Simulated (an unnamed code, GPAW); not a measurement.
# Ballistic transport through graphene, current along armchair, 2 cells wide; a Na atom over a ring, cheap and dear, part 4 of 4

Aim: T(E), conductance and thermopower of graphene, current along armchair, 2 cells wide; a Na atom over a ring, and what cheaper settings cost in accuracy.

GPAW 26.7.0 and the unnamed code; unnamed-code plane waves; Landauer transmission by layers, zero bias; PAW set soft_1 (the session's first sound run).

So far, conductance (G₀): step 3 (double-zeta polarised basis, PBE, GPAW) 0.0812; step 4 (basis szp(dzp), PBE, GPAW) 0.0817; step 5 (basis sz(dzp), PBE, GPAW) 0.0812; step 6 (LDA, basis szp(dzp)) 0.0817.

### 9. Grid spacing 0.3, SCF mesh 9×1×1, mixing 0.02

The real-space grid carries density and potential; a coarse one breaks translation symmetry along the lead and scatters electrons that should pass. The SCF mesh sets the Fermi level of the repeated cell. Mixing changes the road to self-consistency, not its end. The mixing history changes the road to self-consistency, not its end.

This step: GPAW LCAO, PAW setups; Landauer transmission from Green's functions with principal layers (ASE), zero bias (GPAW 26.7.0).

Contents of run.py:

```python
import json
import numpy as np
from ase import Atoms
from ase.transport.calculators import TransportCalculator
from gpaw import GPAW, FermiDirac
from gpaw.lcao.tools import get_lcao_hamiltonian
from scipy.linalg import eigh

# The junction with lead layers at both ends, along the third cell vector
device = Atoms(
    ['C', 'C', 'C', 'C', 'C', 'C', 'C', 'C', 'C', 'C', 'C', 'C', 'C', 'C', 'C', 'C', 'C', 'C', 'C', 'C', 'C', 'C', 'C', 'C', 'C', 'C', 'C', 'C', 'C', 'C', 'C', 'C', 'C', 'C', 'Na', 'C', 'C', 'C', 'C', 'C', 'C', 'C', 'C', 'C', 'C', 'C', 'C', 'C', 'C', 'C', 'C', 'C', 'C', 'C', 'C', 'C', 'C', 'C', 'C', 'C', 'C', 'C', 'C', 'C', 'C'],
    positions=[
        [0.00000, 6.00000, 0.35514],
        [2.46000, 6.00000, 0.35514],
        [0.00000, 6.00000, 1.77528],
        [2.46000, 6.00000, 1.77528],
        [1.23000, 6.00000, 2.48556],
        [3.69000, 6.00000, 2.48556],
        [1.23000, 6.00000, 3.90570],
        [3.69000, 6.00000, 3.90570],
        [0.00000, 6.00000, 4.61599],
        [2.46000, 6.00000, 4.61599],
        [0.00000, 6.00000, 6.03613],
        [2.46000, 6.00000, 6.03613],
        [1.23000, 6.00000, 6.74641],
        [3.69000, 6.00000, 6.74641],
        [1.23000, 6.00000, 8.16655],
        [3.69000, 6.00000, 8.16655],
        [0.00000, 6.00000, 8.87683],
        [2.46000, 6.00000, 8.87683],
        [0.00000, 6.00000, 10.29697],
        [2.46000, 6.00000, 10.29697],
        [1.23000, 6.00000, 11.00725],
        [3.69000, 6.00000, 11.00725],
        [1.23000, 6.00000, 12.42739],
        [3.69000, 6.00000, 12.42739],
        [0.00000, 6.00000, 13.13768],
        [2.46000, 6.00000, 13.13768],
        [0.00000, 6.00000, 14.55782],
        [2.46000, 6.00000, 14.55782],
        [1.23000, 6.00000, 15.26810],
        [3.69000, 6.00000, 15.26810],
        [1.23000, 6.00000, 16.68824],
        [3.69000, 6.00000, 16.68824],
        [0.00000, 6.00000, 17.39852],
        [2.46000, 6.00000, 17.39852],
        [1.23000, 8.20000, 18.10838],
        [0.00000, 6.00000, 18.81866],
        [2.46000, 6.00000, 18.81866],
        [1.23000, 6.00000, 19.52894],
        [3.69000, 6.00000, 19.52894],
        [1.23000, 6.00000, 20.94908],
        [3.69000, 6.00000, 20.94908],
        [0.00000, 6.00000, 21.65937],
        [2.46000, 6.00000, 21.65937],
        [0.00000, 6.00000, 23.07951],
        [2.46000, 6.00000, 23.07951],
        [1.23000, 6.00000, 23.78979],
        [3.69000, 6.00000, 23.78979],
        [1.23000, 6.00000, 25.20993],
        [3.69000, 6.00000, 25.20993],
        [0.00000, 6.00000, 25.92021],
        [2.46000, 6.00000, 25.92021],
        [0.00000, 6.00000, 27.34035],
        [2.46000, 6.00000, 27.34035],
        [1.23000, 6.00000, 28.05063],
        [3.69000, 6.00000, 28.05063],
        [1.23000, 6.00000, 29.47077],
        [3.69000, 6.00000, 29.47077],
        [0.00000, 6.00000, 30.18106],
        [2.46000, 6.00000, 30.18106],
        [0.00000, 6.00000, 31.60120],
        [2.46000, 6.00000, 31.60120],
        [1.23000, 6.00000, 32.31148],
        [3.69000, 6.00000, 32.31148],
        [1.23000, 6.00000, 33.73162],
        [3.69000, 6.00000, 33.73162]],
    cell=[[4.92, 0.0, 0.0], [0.0, 12.0, 0.0], [0.0, 0.0, 34.08676]],
    pbc=True,
    magmoms=[0.0, 0.0, 0.0, 0.0, 0.0, 0.0, 0.0, 0.0, 0.0, 0.0, 0.0, 0.0, 0.0, 0.0, 0.0, 0.0, 0.0, 0.0, 0.0, 0.0, 0.0, 0.0, 0.0, 0.0, 0.0, 0.0, 0.0, 0.0, 0.5, 0.0, 0.0, 0.5, 0.5, 0.5, 0.0, 0.5, 0.0, 0.5, 0.0, 0.0, 0.0, 0.0, 0.0, 0.0, 0.0, 0.0, 0.0, 0.0, 0.0, 0.0, 0.0, 0.0, 0.0, 0.0, 0.0, 0.0, 0.0, 0.0, 0.0, 0.0, 0.0, 0.0, 0.0, 0.0, 0.0])

# One principal layer of the lead: the first 16 atoms of the device
lead = Atoms(
    ['C', 'C', 'C', 'C', 'C', 'C', 'C', 'C', 'C', 'C', 'C', 'C', 'C', 'C', 'C', 'C'],
    positions=[
        [0.00000, 6.00000, 0.35514],
        [2.46000, 6.00000, 0.35514],
        [0.00000, 6.00000, 1.77528],
        [2.46000, 6.00000, 1.77528],
        [1.23000, 6.00000, 2.48556],
        [3.69000, 6.00000, 2.48556],
        [1.23000, 6.00000, 3.90570],
        [3.69000, 6.00000, 3.90570],
        [0.00000, 6.00000, 4.61599],
        [2.46000, 6.00000, 4.61599],
        [0.00000, 6.00000, 6.03613],
        [2.46000, 6.00000, 6.03613],
        [1.23000, 6.00000, 6.74641],
        [3.69000, 6.00000, 6.74641],
        [1.23000, 6.00000, 8.16655],
        [3.69000, 6.00000, 8.16655]],
    cell=[[4.92, 0.0, 0.0], [0.0, 12.0, 0.0], [0.0, 0.0, 8.52169]],
    pbc=True,
    magmoms=[0.0, 0.0, 0.0, 0.0, 0.0, 0.0, 0.0, 0.0, 0.0, 0.0, 0.0, 0.0, 0.0, 0.0, 0.0, 0.0])

settings = dict(mode='lcao', basis='szp(dzp)', xc='PBE', h=0.3,
                occupations=FermiDirac(0.1), maxiter=250,
                mixer=dict(beta=0.02, nmaxold=5, weight=100.0),
                convergence=dict(density=0.0001))
energies = np.arange(-1.5, 1.5 + 1e-9, 0.075)
eta = 0.001
n1, n2 = 24, 1
# k and -k transmit alike, so half of the mesh across the current serves
mesh = [(i, j) for i in range(n1) for j in range(n2) if (i, j) <= (-i % n1, -j % n2)]
weights = np.array([1 if (i, j) == (-i % n1, -j % n2) else 2 for i, j in mesh]) / (n1 * n2)

# [... helper functions left out ...]
fermi_lead = ground_state(lead, (9, 1, 8), 'lead.txt')
fermi_device = ground_state(device, (9, 1, 1), 'device.txt')
# [... loop over the mesh left out, but for ...]
        # Shift the lead onto the potential of the device's first layer
        shift = ((H[:, 0, 0] - H0[:, 0, 0]) / S0[0, 0]).real.mean()
# [...]
kT = 8.617333e-5 * 77
bias = [0.1, 0.2, 0.5, 1.0, 1.5, 2.0]
# [... integrals and printing left out ...]
```

The run is started by

```
$ OMP_NUM_THREADS=1 OPENBLAS_NUM_THREADS=1 python run.py
```

Log:

```text
basis functions: device 586, principal layer 144
Fermi level: lead -3.4747 eV, device -2.3635 eV; lead shifted by -0.2254 eV
largest coupling past the next layer 4.28e-15 eV, largest misfit of the first layer 0.119 eV
  E-E_F (eV)   T up        T down      [channel counts left out]
    -1.500    3.3849e-01  3.3848e-01
    -1.425    3.1221e-01  3.1220e-01
    -1.350    2.8770e-01  2.8769e-01
    -1.275    2.6455e-01  2.6454e-01
    -1.200    2.4247e-01  2.4247e-01
    -1.125    2.2251e-01  2.2250e-01
    -1.050    2.0328e-01  2.0327e-01
    -0.975    1.8498e-01  1.8497e-01
    -0.900    1.6909e-01  1.6909e-01
    -0.825    1.5330e-01  1.5330e-01
    -0.750    1.3744e-01  1.3744e-01
    -0.675    1.2508e-01  1.2508e-01
    -0.600    1.1032e-01  1.1032e-01
    -0.525    8.9964e-02  8.9959e-02
    -0.450    8.0975e-02  8.0963e-02
    -0.375    8.0794e-02  8.0781e-02
[...]
0.975    7.2879e-01  7.2876e-01
     1.050    8.4596e-01  8.4590e-01
     1.125    8.9092e-01  8.9089e-01
     1.200    9.5737e-01  9.5730e-01
     1.275    9.9175e-01  9.9170e-01
     1.350    1.1201e+00  1.1200e+00
     1.425    1.2127e+00  1.2127e+00
     1.500    1.3414e+00  1.3413e+00
conductance at 77 K: 0.085659 G0 a cell; thermopower -11.89 uV/K
current from the zero-bias T(E) at 0.1 V: 0.74832 uA
current from the zero-bias T(E) at 0.2 V: 1.7679 uA
current from the zero-bias T(E) at 0.5 V: 5.3636 uA
current from the zero-bias T(E) at 1.0 V: 13.327 uA
current from the zero-bias T(E) at 1.5 V: 25.104 uA
current from the zero-bias T(E) at 2.0 V: 41.477 uA
```

The run finished with changed settings (h = 0.3, scf_mesh = [9, 1, 1], beta = 0.02 and nmaxold = 5); it serves as a test.

The two runs compared:

| quantity | this run | sound run | difference |
| --- | --- | --- | --- |
| conductance (G₀) | 0.085659 | 0.081731 | 0.00393 |
| largest coupling past the next principal layer (eV) | 4.284e-15 | 4.475e-15 | -1.9e-16 |
| largest misfit of the first principal layer (eV) | 0.11911 | 0.12670 | -0.00759 |
| shift that aligns the lead (eV) | -0.22540 | -0.19872 | -0.0267 |
| transmission at the Fermi level, spin up | 0.080888 | 0.080859 | 2.9e-5 |
| transmission at the Fermi level, spin down | 0.080875 | 0.080824 | 5.1e-5 |

### 10. Results

| Quantity | Value |
| --- | --- |
| conductance | 0.0812 G₀ |
| transmission at the Fermi level, mean of the spins | 0.0812 |
| open channels of the lead there | 0.0833 |

**Reading.** In the dzp basis the junction conducts 0.0812 G₀ at 77 K, with T = 0.0812 as the mean of the two spins at the Fermi level; the sz basis reaches that conductance within 10 %. Plane waves (PBE) give T = 0.0821 there. The junction passes nearly all that the lead offers at the Fermi level. Measured against the first run (pw-pbe), the nearest curve is that of szp-LDA (r.m.s. 0.14) and the farthest that of sz (0.23). Wall time: 5413 s (pw-pbe), on a shared host; the plane-wave run used 4 threads. The geometry was built from estimated bond lengths and not relaxed, so the numbers describe this model structure. The lead has few or no channels at the Fermi level, so conductance and thermopower hang on where the repeated cell puts that level and are no property of an undoped device. The lead had to be shifted by -0.19 eV to meet the junction cell, whose ends are therefore not quite neutral; features of T(E) can be displaced by about as much. The currents use the zero-bias T(E) throughout, which holds only while the bias is small against the distance to the nearest feature. One magnetic start was tried; another order may lie lower. The energy step is wider than the thermal energy, so the conductance and thermopower rest on interpolation of T(E).

[Logs are printed without paths, hosts, clocks, repeated set-up lines and the standing remarks that a program may print on its own settings, such as how far it seeks lower states.]

[Hosts, paths, dates, database ids (printed as entryN), source tags and the programs' standing remarks are cut or masked in the printed files.]
